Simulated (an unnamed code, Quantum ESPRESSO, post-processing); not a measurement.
# Calculated records

```
! title: Pb(111) with two intrinsic faults two layers apart (four hcp-stacked layers): ballistic transmission
! method: plane-wave DFT, PBE, GBRV ultrasoft pseudopotentials (and 3 further levels or steps)
! program: Quantum ESPRESSO 7.5, the unnamed code and post-processing
! settings of one run: cutoff 40 Ry, smearing, Marzari-Vanderbilt smearing, smearing width 0.01 Ry, SCF threshold 1.00e-7 Ry, gbrv-pbe-1.5 potentials, 8×8×1 k-mesh, mpi ranks 4, pools 4, omp threads 1
! notes: The mean rests on 19 distinct points, the heaviest weighing 0.08, and the mesh was not tested, so even the second digit is unsure. The geometry is as built, not relaxed, and the leads are short. Spin-orbit coupling is left out; depending on the atoms that carry the levels of interest, it can split and shift them by tenths of an eV to an eV or more.
! conductance from T at the Fermi level, a cell (G₀ = 2e²/h): 1.02 G₀
! conductance per area: 719 S/μm²
! lead channels per spin: 1.28
! the same conductance by the unnamed code: 1.10 G₀
CELL_PARAMETERS angstrom
3.55675 0.00000 0.00000
1.77837 3.08023 0.00000
0.00000 0.00000 46.46515
ATOMIC_POSITIONS crystal
Pb 0.00000 0.00000 0.00000
Pb 0.33333 0.33333 0.06250
Pb 0.66667 0.66667 0.12500
Pb 0.00000 0.00000 0.18750
Pb 0.33333 0.33333 0.25000
Pb 0.66667 0.66667 0.31250
Pb 0.33333 0.33333 0.37500
Pb 0.66667 0.66667 0.43750
Pb 0.33333 0.33333 0.50000
Pb 0.66667 0.66667 0.56250
Pb 0.00000 0.00000 0.62500
Pb 0.33333 0.33333 0.68750
Pb 0.66667 0.66667 0.75000
Pb 0.00000 0.00000 0.81250
Pb 0.33333 0.33333 0.87500
Pb 0.66667 0.66667 0.93750
```

Wall times in the study that this comes from, which may hold more runs than are used here (PBE, Pb, 16 atoms), on shared hosts:

| program | run | k-mesh | cutoff | hardware | wall time |
| --- | --- | --- | --- | --- | --- |
| unnamed code | SCF and transmission | 8×8×1 | 420 eV | 4 threads of Arm Neoverse V1 | 36 s |

Each time is that of one step. Some steps read the files of earlier runs, which need not all be listed here.

[Logs are printed without paths, hosts, clocks, repeated set-up lines and the standing remarks that a program may print on its own settings, such as how far it seeks lower states.]

[Hosts, paths, dates, database ids (printed as entryN), source tags and the programs' standing remarks are cut or masked in the printed files.]

[Maps of the electrostatic potential energy from the unnamed code leave out the sawtooth potential of an applied field or a dipole correction, so their vacuum need not be flat; planar profiles and work functions include it.]
